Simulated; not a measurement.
# BP/GaN: band offsets and transmission through a thin layer, part 2 of 3

Is the second crystal in BP/GaN a barrier for electrons, for holes, or both? The lead is BP zinc blende(111) and the layer set into it GaN zinc blende(111), on a common net of side 3.217 Å (+0.0 % and +0.0 % against typed lattice constants near PBE's). Layer spacings come from each crystal relaxed along the normal on that net, and the joins take bond lengths estimated from both crystals. The first steps treat the bulk crystals alone. r2SCAN has lattice constants of its own, so the true strain differs.

r2SCAN DFT, plane waves, PAW files (the session's first sound run).

So far, slowest decay in the lead, at its filling level (Å⁻¹): step 6 (transmission through the layer, stack BP 14 / GaN 4 …) 0.147.

### Step 7. Transmission through the layer, stack BP 14 / GaN 6, barrier thickness 8.13 Å

System of this step: BP (14) / GaN (6). The cell holds 20 atoms: 7 P, 7 B, 3 N and 3 Ga. Its edges and angles: a = 3.217 Å, b = 3.217 Å, c = 26.143 Å, α = 93.5°, β = 86.5°, γ = 120.0°. Regions: 0: BP, 14 atoms (7 P and 7 B); 1: GaN, 6 atoms (3 N and 3 Ga). The structure's axis is c.

A thicker layer on the same net, with the same lead.

input.yaml reads:

```yaml
crystal:
  lattice:
    - [3.217, 0.0, 0.0]
    - [-1.6085, 2.786003724, 0.0]
    - [1.6085, -0.928667908, 26.0770666042]
  atoms:
    - { symbol: P, position: [0.0, 0.0, 0.0] }
    - { symbol: B, position: [0.3249876452, 0.6750123548, 0.0250370645] }
    - { symbol: P, position: [0.2998714427, 0.7001285573, 0.1003856718] }
    - { symbol: B, position: [0.6248590879, 0.3751409121, 0.1254227363] }
    - { symbol: P, position: [0.5997428855, 0.4002571145, 0.2007713436] }
    - { symbol: B, position: [-0.0752694694, 0.0752694694, 0.2258084081] }
    - { symbol: P, position: [-0.1003856718, 0.1003856718, 0.3011570154] }
    - { symbol: B, position: [0.2246019734, 0.7753980266, 0.3261940799] }
    - { symbol: P, position: [0.1994857709, 0.8005142291, 0.4015426872] }
    - { symbol: B, position: [0.5244734161, 0.4755265839, 0.4265797517] }
    - { symbol: P, position: [0.4993572137, 0.5006427863, 0.501928359] }
    - { symbol: B, position: [-0.1756551412, 0.1756551412, 0.5269654235] }
    - { symbol: P, position: [-0.2007713436, 0.2007713436, 0.6023140308] }
    - { symbol: B, position: [0.1242163016, 0.8757836984, 0.6273510953] }
    - { symbol: "N", position: [0.103924906, 0.896075094, 0.6882252819] }
    - { symbol: Ga, position: [0.4291506033, 0.5708493967, 0.7125481902] }
    - { symbol: "N", position: [0.404224873, 0.595775127, 0.787325381] }
    - { symbol: Ga, position: [-0.2705494298, 0.2705494298, 0.8116482893] }
    - { symbol: "N", position: [-0.2954751601, 0.2954751601, 0.8864254802] }
    - { symbol: Ga, position: [0.0297505372, 0.9702494628, 0.9107483885] }
kpoints:
  mp_grid: { grid: [12, 12, 1] }
scf:
  occupations: { method: fixed }
  max_iter: 120
hamiltonian:
  xc: r2scan
output:
  eigenvalues: true
  transmission:
    leads: [[6, 8]]
    kpoints: [[0.0, 0.0], [0.0, 0.4141]]
    e_range: [-1.5, 3.4]
    de: 0.06
  write_potential: true
  write_density: true
  volumetric_format: npy
  elf: true
```

Launch:

```
dft run input.yaml --threads 4 --pin off --max-ram 10240MiB --backend cpu --events-out ev --progress --plain --runs-dir out
```

Wall time 55 s (4 threads of Arm Neoverse V2, shared host); peak memory 1.5 GiB; 3.6 min of CPU time.

Numbers from this step:

| Property | Result |
| --- | --- |
| free energy | -18945.6861 eV |
| Fermi energy | 9.811 eV |
| gap on the k-mesh | 1.213 eV |
| potential step in the lower lead | 45.3 meV |

One spin. Transmission, mean over the listed wavevectors against energy, zero at the highest filled level on the SCF mesh:

energy (eV), transmission, mean over the listed wavevectors and a bar:
```
    -1.50      0.152 ##########
    -1.32      0.143 #########
    -1.14      0.132 #########
    -1.02      0.123 ########
    -0.84      0.106 #######
    -0.66      0.084 ######
    -0.48      0.059 ####
    -0.30      0.033 ##
    -0.18      0.016 #
     0.00      0.000 
     0.18      0.000 
     0.36      0.000 
     0.54      0.000 
     0.66      0.000 
     0.84      0.000 
     1.02      0.000 
     1.20      0.000 
     1.32      0.000 
     1.50      0.046 ###
     1.68      0.091 ######
     1.86      0.051 ###
     2.04      0.083 #####
     2.16      0.400 ###########################
     2.34      0.234 ################
     2.52      0.256 #################
     2.70      0.279 ##################
     2.88      0.306 ####################
     3.00      0.327 ######################
     3.18      0.366 ########################
     3.36      0.452 ##############################
```

Valence density in the ca plane at fractional y = 0.201, with atoms of B and P and Ga within 0.2 Å of it. It is the smooth field of the valence electrons, not physical close to the nuclei.

Ten steps, logarithmic in the rise over the least value, from '0' (0 e/Å³) to '9' (19 e/Å³), each cell a mean:
```
00000001232333322320000000001343212333211112
00000001232333311220000000002698423554210001
01110001233222322320000000002699534565210000
12221111232211223221011100001365323554210000
12332112222100112211122210001122112333210011
12322112222100012211233321001110000123321122
01111111222111122211123221001110000124422223
00000001233222233321111110001111001123321223
```
Columns run along c (16.0 Å, from fractional 0.39 to 1.00 of the cell), rows up along a (3.2 Å). Atoms in or near the plane, at fractional coordinates: B at (0.53, 0.82), P at (0.60, 0.80), Ga at (0.81, 0.73).

ELF in the ca plane at fractional y = 0.201, with atoms of B and P and Ga within 0.2 Å of it. It is the smooth field of the valence electrons, not physical close to the nuclei.

Ten even steps from '0' (0.02) to '9' (0.94), each cell a mean:
```
00000002430389612662001110011111136775223565
01100003530299600352000000011100148778521123
24432114786578634762000000011100148658620000
57875345898544578861123210011111147878620001
69986555677411257742356421012221125775311334
58986555676400135532477531124431002322224676
24653235898522468742367531124432000111124886
01110014787567678961135420012321112321124786
```
Columns run along c (16.0 Å, from fractional 0.39 to 1.00 of the cell), rows up along a (3.2 Å). Atoms in or near the plane, at fractional coordinates: B at (0.53, 0.82), P at (0.60, 0.80), Ga at (0.81, 0.73).

Electrostatic potential energy in the ca plane at fractional y = 0.201, with atoms of B and P and Ga within 0.2 Å of it. With pseudopotentials it is smooth inside the atoms' cores, unlike the true potential.

Values in eV, 5 rows by 16 columns, each cell a mean:
```
 12  12  11 -25 -13 -35 -16  11  11  10  -2  -8   5  -1   8   5
 11  11  11  -8  -2 -27 -13  11  11  10  -6 -12 -10 -22  12  12
  7   5   6   2  10   5   6  11   8  10   3  -5   4  -3  10  10
  8   6   6   1  11  11   8   9   4  10  11   9  10  -4   3   0
 11  11  11   1   6  -2   4  10   7  10  10   8  10  -6   0  -8
```
Columns run along c (16.0 Å, from fractional 0.39 to 1.00 of the cell; values clipped at the 3rd and 97th percentile), rows up along a (3.2 Å). Atoms in or near the plane, at fractional coordinates: B at (0.53, 0.82), P at (0.60, 0.80), Ga at (0.81, 0.73).

At the listed wavevectors the lead's channels close after -0.06 eV and open again at +1.38 eV (grid energies). At +1.58 eV, 0.2 eV over the upper of these grid energies, the mean transmission is 0.071, and at -0.26 eV it is 0.027. In the worse lead the potential repeats within 45 meV, which the program flags as too much for a lead, so a field runs through the lead, as a polar stacking gives, or the lead is short.

### Step 8. T(E) of the stack, stack BP 14 / GaN 10, barrier thickness 13.3 Å

System of this step: BP (14) / GaN (10). The cell holds 24 atoms: 7 P, 7 B, 5 N and 5 Ga. Its edges and angles: a = 3.217 Å, b = 3.217 Å, c = 31.246 Å, α = 90.0°, β = 90.0°, γ = 120.0°. Regions: 0: BP, 14 atoms (7 P and 7 B); 1: GaN, 10 atoms (5 N and 5 Ga). The structure's axis is c.

input.yaml reads:

```yaml
crystal:
  lattice:
    - [3.217, 0.0, 0.0]
    - [-1.6085, 2.786003724, 0.0]
    - [0.0, 0.0, 31.2455463754]
  atoms:
    - { symbol: P, position: [0.0, 0.0, 0.0] }
    - { symbol: B, position: [0.3333333333, 0.6666666667, 0.0208955603] }
    - { symbol: P, position: [0.3333333333, 0.6666666667, 0.0837803832] }
    - { symbol: B, position: [0.6666666667, 0.3333333333, 0.1046759435] }
    - { symbol: P, position: [0.6666666667, 0.3333333333, 0.1675607665] }
    - { symbol: B, position: [0.0, 0.0, 0.1884563268] }
    - { symbol: P, position: [0.0, 0.0, 0.2513411497] }
    - { symbol: B, position: [0.3333333333, 0.6666666667, 0.27223671] }
    - { symbol: P, position: [0.3333333333, 0.6666666667, 0.3351215329] }
    - { symbol: B, position: [0.6666666667, 0.3333333333, 0.3560170932] }
    - { symbol: P, position: [0.6666666667, 0.3333333333, 0.4189019162] }
    - { symbol: B, position: [0.0, 0.0, 0.4397974764] }
    - { symbol: P, position: [0.0, 0.0, 0.5026822994] }
    - { symbol: B, position: [0.3333333333, 0.6666666667, 0.5235778597] }
    - { symbol: "N", position: [0.3333333333, 0.6666666667, 0.5743825472] }
    - { symbol: Ga, position: [0.6666666667, 0.3333333333, 0.5946820834] }
    - { symbol: "N", position: [0.6666666667, 0.3333333333, 0.6570900106] }
    - { symbol: Ga, position: [0.0, 0.0, 0.6773895468] }
    - { symbol: "N", position: [0.0, 0.0, 0.7397974741] }
    - { symbol: Ga, position: [0.3333333333, 0.6666666667, 0.7600970103] }
    - { symbol: "N", position: [0.3333333333, 0.6666666667, 0.8225049376] }
    - { symbol: Ga, position: [0.6666666667, 0.3333333333, 0.8428044738] }
    - { symbol: "N", position: [0.6666666667, 0.3333333333, 0.9052124011] }
    - { symbol: Ga, position: [0.0, 0.0, 0.9255119373] }
kpoints:
  mp_grid: { grid: [12, 12, 1] }
scf:
  occupations: { method: fixed }
  max_iter: 120
hamiltonian:
  xc: r2scan
output:
  eigenvalues: true
  transmission:
    leads: [[6, 8]]
    kpoints: [[0.0, 0.0], [0.0, 0.4141]]
    e_range: [-1.5, 3.4]
    de: 0.06
  write_potential: true
  write_density: true
  volumetric_format: npy
```

The job ended after 43 s (4 threads; peak memory 1.6 GiB).

At the listed wavevectors the lead's channels close after -0.06 eV and open again at +1.38 eV (grid energies). At +1.58 eV, 0.2 eV over the upper of these grid energies, the mean transmission is 0.0067, and at -0.26 eV it is 0.0082. In the worse lead the potential repeats within 33 meV, which the program flags as too much for a lead, so a field runs through the lead, as a polar stacking gives, or the lead is short.

### Step 9. T(E) of the stack, stack BP 14 / GaN 12, barrier thickness 15.88 Å

System of this step: BP (14) / GaN (12). The cell holds 26 atoms: 7 P, 7 B, 6 N and 6 Ga. Its edges and angles: a = 3.217 Å, b = 3.217 Å, c = 33.881 Å, α = 92.7°, β = 87.3°, γ = 120.0°. Regions: 0: BP, 14 atoms (7 P and 7 B); 1: GaN, 12 atoms (6 N and 6 Ga). The structure's axis is c.

input.yaml reads:

```yaml
crystal:
  lattice:
    - [3.217, 0.0, 0.0]
    - [-1.6085, 2.786003724, 0.0]
    - [1.6085, -0.928667908, 33.829786261]
  atoms:
    - { symbol: P, position: [0.0, 0.0, 0.0] }
    - { symbol: B, position: [0.3269002136, 0.6730997864, 0.0192993592] }
    - { symbol: P, position: [0.3075398523, 0.6924601477, 0.0773804431] }
    - { symbol: B, position: [0.6344400659, 0.3655599341, 0.0966798023] }
    - { symbol: P, position: [0.6150797046, 0.3849202954, 0.1547608861] }
    - { symbol: B, position: [-0.0580200818, 0.0580200818, 0.1740602454] }
    - { symbol: P, position: [-0.0773804431, 0.0773804431, 0.2321413292] }
    - { symbol: B, position: [0.2495197705, 0.7504802295, 0.2514406884] }
    - { symbol: P, position: [0.2301594092, 0.7698405908, 0.3095217723] }
    - { symbol: B, position: [0.5570596228, 0.4429403772, 0.3288211315] }
    - { symbol: P, position: [0.5376992616, 0.4623007384, 0.3869022153] }
    - { symbol: B, position: [-0.1354005249, 0.1354005249, 0.4062015746] }
    - { symbol: P, position: [-0.1547608861, 0.1547608861, 0.4642826584] }
    - { symbol: B, position: [0.1721393275, 0.8278606725, 0.4835820176] }
    - { symbol: "N", position: [0.1564980796, 0.8435019204, 0.5305057613] }
    - { symbol: Ga, position: [0.4835817912, 0.5164182088, 0.5492546264] }
    - { symbol: "N", position: [0.4643682519, 0.5356317481, 0.6068952444] }
    - { symbol: Ga, position: [-0.2085480365, 0.2085480365, 0.6256441095] }
    - { symbol: "N", position: [-0.2277615758, 0.2277615758, 0.6832847275] }
    - { symbol: Ga, position: [0.0993221358, 0.9006778642, 0.7020335926] }
    - { symbol: "N", position: [0.0801085965, 0.9198914035, 0.7596742106] }
    - { symbol: Ga, position: [0.4071923081, 0.5928076919, 0.7784230757] }
    - { symbol: "N", position: [0.3879787688, 0.6120212312, 0.8360636937] }
    - { symbol: Ga, position: [-0.2849375196, 0.2849375196, 0.8548125588] }
    - { symbol: "N", position: [-0.3041510589, 0.3041510589, 0.9124531768] }
    - { symbol: Ga, position: [0.0229326527, 0.9770673473, 0.9312020419] }
kpoints:
  mp_grid: { grid: [12, 12, 1] }
scf:
  occupations: { method: fixed }
  max_iter: 120
hamiltonian:
  xc: r2scan
output:
  eigenvalues: true
  dos: { projected: true, e_range: [-5, 7], de: 0.05 }
  transmission:
    leads: [[6, 8]]
    kpoints: [[0.0, 0.0], [0.0, 0.4141]]
    e_range: [-1.5, 3.4]
    de: 0.06
  write_potential: true
  write_density: true
  volumetric_format: npy
checkpoint:
  write: b12.run
  compress: false
  write_wavefunctions: false
```

It took 2.1 min on 4 threads; peak memory 2.3 GiB.

At the listed wavevectors the lead's channels close after -0.06 eV and open again at +1.38 eV (grid energies). At +1.58 eV, 0.2 eV over the upper of these grid energies, the mean transmission is 0.0019, and at -0.26 eV it is 0.0045. In the worse lead the potential repeats within 28 meV, which the program flags as too much for a lead, so a field runs through the lead, as a polar stacking gives, or the lead is short.

### Step 10. Comparing the runs

Times are for 4 threads of Arm Neoverse V2, shared host. The runs compared:

```
no.  barrier thickness (Å)  potential step in the lower lead (meV)     time  memory (GiB)
  1                   5.55                                    52.6     21 s           1.1
  2                   8.13                                    45.3     55 s           1.5
  3                   13.3                                    33.1     43 s           1.6
  4                  15.88                                    28.5  2.1 min           2.3
```

The runs together. The transmission, mean over the listed wavevectors by energy, zero at the highest filled level on the SCF mesh:

```
energy (eV)    5.55    8.13     13.3    15.88
    -1.5000   0.245   0.152   0.0572   0.0358
    -1.2600   0.237   0.139   0.0434   0.0239
    -1.0200   0.219   0.123   0.0341   0.0175
    -0.7800   0.186  0.0995   0.0261   0.0130
    -0.4800   0.118  0.0589   0.0158  0.00815
    -0.2400  0.0492  0.0245  0.00748  0.00419
     0.0000       0       0        0        0
     0.2400       0       0        0        0
     0.4800       0       0        0        0
     0.7200       0       0        0        0
     1.0200       0       0        0        0
     1.2600       0       0        0        0
     1.5000   0.131  0.0459  0.00331   8.1e-4
     1.6800   0.183  0.0906   0.0109  0.00330
     1.7400   0.153  0.0778   0.0101  0.00322
     1.9800  0.0925  0.0572   0.0103  0.00410
     2.1600   0.382   0.400    0.142   0.0624
     2.2200   0.418   0.388    0.319    0.313
     2.4000   0.332   0.245    0.176    0.207
     2.5200   0.327   0.256    0.277    0.405
     2.6400   0.322   0.270    0.408    0.496
     2.7600   0.318   0.287    0.495    0.402
     2.8200   0.315   0.297    0.497    0.356
     3.0000   0.303   0.327    0.405    0.292
     3.2400   0.267   0.386    0.293    0.352
```

### Step 11. Band offsets

This step: Band offsets by the line-up of averaged potentials, r2SCAN DFT, plane waves, PAW files.

The middles of both crystals in the thickest stack are taken as bulk-like. The averaged potential there ties each bulk run's band edges to one scale.

align.yaml reads:

```yaml
offset:
  left: { bulk: { run: BP.run }, window: [5.701, 10.937], period: 2.6178 }
  right: { bulk: { run: GaN.run }, window: [22.658, 27.827], period: 2.5842 }
  interface: { run: b12.run, axis: 3 }
```

Launch:

```
dft align-bands align.yaml -- --threads 4 --pin off
```

Elapsed: 0.08 s, on 4 threads.

Numbers from this step:

```
valence-band offset                            : -1.677 eV
conduction-band offset                         : -1.100 eV
line-up of the mean potentials                 : 1.600 eV
climb of the potential across the left window  : 0.05390 eV
climb of the potential across the right window : 0.1293 eV
```

The valence offset is -1.68 eV. The program warns that the averaged potential varies by up to 0.13 eV inside a window, over its limit of 0.03 eV, so these middles are not quite bulk-like. By hand: the valence edge lies +7.324 eV from the mean potential in the first crystal and +4.047 eV in the second, and the means differ by +1.600 eV across the join, so the offset is (+4.047) − (+7.324) + (+1.600) = -1.677 eV.

### Step 12. The alignment as a diagram

This step: Band alignment, r2SCAN DFT, plane waves, PAW files.

No new run: the edges on one scale.

Band alignment, in eV, zero at the valence edge of the left side:

```
              conduction bottom  valence top
 BP (r2SCAN)               1.40         0.00
GaN (r2SCAN)               0.30        -1.68
```

### Step 13. Relaxation

This step: r2SCAN DFT, plane waves, PAW files.

The stack is relaxed at a fixed cell, since the spacings at the joins were only estimated. The total length stays as laid. The atoms in the middle of the lead are held.

input.yaml: that of step 9 with these lines changed.

```diff
@@ -39,16 +39,7 @@
   xc: r2scan
+relax:
+  f_tol: 0.03
+  max_steps: 40
+  constraints: [{ sites: [2, 3, 4, 5, 6, 7, 8, 9, 10, 11] }]
 output:
-  eigenvalues: true
-  dos: { projected: true, e_range: [-5, 7], de: 0.05 }
-  transmission:
-    leads: [[6, 8]]
-    kpoints: [[0.0, 0.0], [0.0, 0.4141]]
-    e_range: [-1.5, 3.4]
-    de: 0.06
-  write_potential: true
-  write_density: true
-  volumetric_format: npy
-checkpoint:
-  write: b12.run
-  compress: false
-  write_wavefunctions: false
+  forces: true
```

Launch:

```
dft run input.yaml --threads 4 --pin off --max-ram 10240MiB --backend cpu --events-out ev --progress --plain --runs-dir out
```

The job ended after 4.8 min (4 threads; peak memory 2.1 GiB).

The steps of the relaxation:

```
step  energy less that of the first step (eV)  largest force component (eV/Å)
   1                                   0.0000                          0.9554
   2                                  -0.0308                          0.1752
   3                                  -0.0329                          0.1255
   4                                  -0.0336                          0.0363
   5                                  -0.0336                          0.0038
```

The atoms that moved most (Å):

```
atom     dx     dy      dz  length
 B14  0.000  0.000   0.043   0.043
 N15  0.000  0.000   0.033   0.033
Ga16  0.000  0.000   0.032   0.032
 N25  0.000  0.000  -0.029   0.029
 N17  0.000  0.000   0.022   0.022
Ga18  0.000  0.000   0.020   0.020
Ga24  0.000  0.000  -0.020   0.020
Ga26  0.000  0.000  -0.018   0.018
```

The relaxed structure:

```xyz
26
Lattice="3.2170 0.0000 0.0000 -1.6085 2.7860 0.0000 1.6085 -0.9287 33.8298" Properties=species:S:1:pos:R:3 pbc="T T T"
P     0.0000    0.0000    0.0137
B     0.0000    1.8573    0.6585
P     0.0000    1.8573    2.6178
B     1.6085    0.9287    3.2707
P     1.6085    0.9287    5.2355
B     0.0000    0.0000    5.8884
P     0.0000    0.0000    7.8533
B     0.0000    1.8573    8.5062
P     0.0000    1.8573   10.4711
B     1.6085    0.9287   11.1239
P     1.6085    0.9287   13.0888
B     0.0000    0.0000   13.7417
P     0.0000    0.0000   15.6946
B     0.0000    1.8573   16.4026
N     0.0000    1.8573   17.9799
Ga    1.6085    0.9287   18.6133
N     1.6085    0.9287   20.5532
Ga    0.0000    0.0000   21.1856
N     0.0000    0.0000   23.1250
Ga    0.0000    1.8573   23.7564
N     0.0000    1.8573   25.6960
Ga    1.6085    0.9287   26.3272
N     1.6085    0.9287   28.2675
Ga    0.0000    0.0000   28.8981
N     0.0000    0.0000   30.8394
Ga    0.0000    1.8573   31.4848
```

Numbers from this step:

- free energy: -31474.8137 eV
- Fermi energy: 10.24 eV

The largest force component on a free atom ends at 0.0038 eV/Å.

[end of part 2 of 3]

[Logs are printed without paths, hosts, clocks, repeated set-up lines and the standing remarks that a program may print on its own settings, such as how far it seeks lower states.]

[Hosts, paths, dates, database ids (printed as entryN), source tags and the programs' standing remarks are cut or masked in the printed files.]
